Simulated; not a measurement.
Rows from a G0W0 calculation on ZnCdTeSe (zincblende [001] superlattice) (G0W0 on LDA, plane waves, PAW; 4×4×2 mesh, 244 empty bands, screening to 48 eV), in eV. Spin-orbit coupling is left out.

| row | k | band | start | Σx | Σc at the solution | Vxc |
| --- | --- | --- | --- | --- | --- | --- |
| A | Γ | v1 | 7.780 | -19.026 | 1.912 | -17.166 |
| B | Γ | v2 | 7.655 | -19.504 | 1.992 | -17.534 |
| C | Γ | c2 | 9.881 | -8.326 | -3.543 | -12.485 |
| D | Γ | c1 | 8.285 | -10.158 | -2.928 | -14.153 |
| E | Γ | c3 | 10.041 | -8.242 | -3.592 | -12.434 |
| F | Γ | v3 | 7.524 | -19.350 | 1.749 | -17.689 |

**Question.** Work out each quasiparticle level and how far it moved.

The quasiparticle equation reads E = start + Σx + Σc(E) − Vxc.

| row | E (eV) | shift (eV) |
| --- | --- | --- |
| A | 7.832 | +0.052 |
| B | 7.677 | +0.022 |
| C | 10.496 | +0.616 |
| D | 9.352 | +1.067 |
| E | 10.641 | +0.600 |
| F | 7.612 | +0.088 |

The gap over the computed points goes from 0.51 eV to 1.52 eV.

Limits: not at the basis limit; no spin-orbit coupling; coarse k mesh.

Cost of the run (G0W0, LDA, ZnCdTeSe, 12 atoms, k-mesh 4×4×2, cutoff 420 eV, 244 empty bands, screening cutoff 48 eV, contour deformation): 46 s of wall time on 1 × NVIDIA H100 80GB HBM3 (shared by up to 6 runs) with 3 threads of AMD EPYC 7R13 (Zen 3), shared host.

[Runs of the session that timed out or met a known fault of the program may be left out.]

[Cells called generated may have been cut or substituted from an entry of the Crystallography Open Database or the Materials Project.]

[Hosts, paths, dates, database ids (printed as entryN), source tags and the programs' standing remarks are cut or masked in the printed files.]
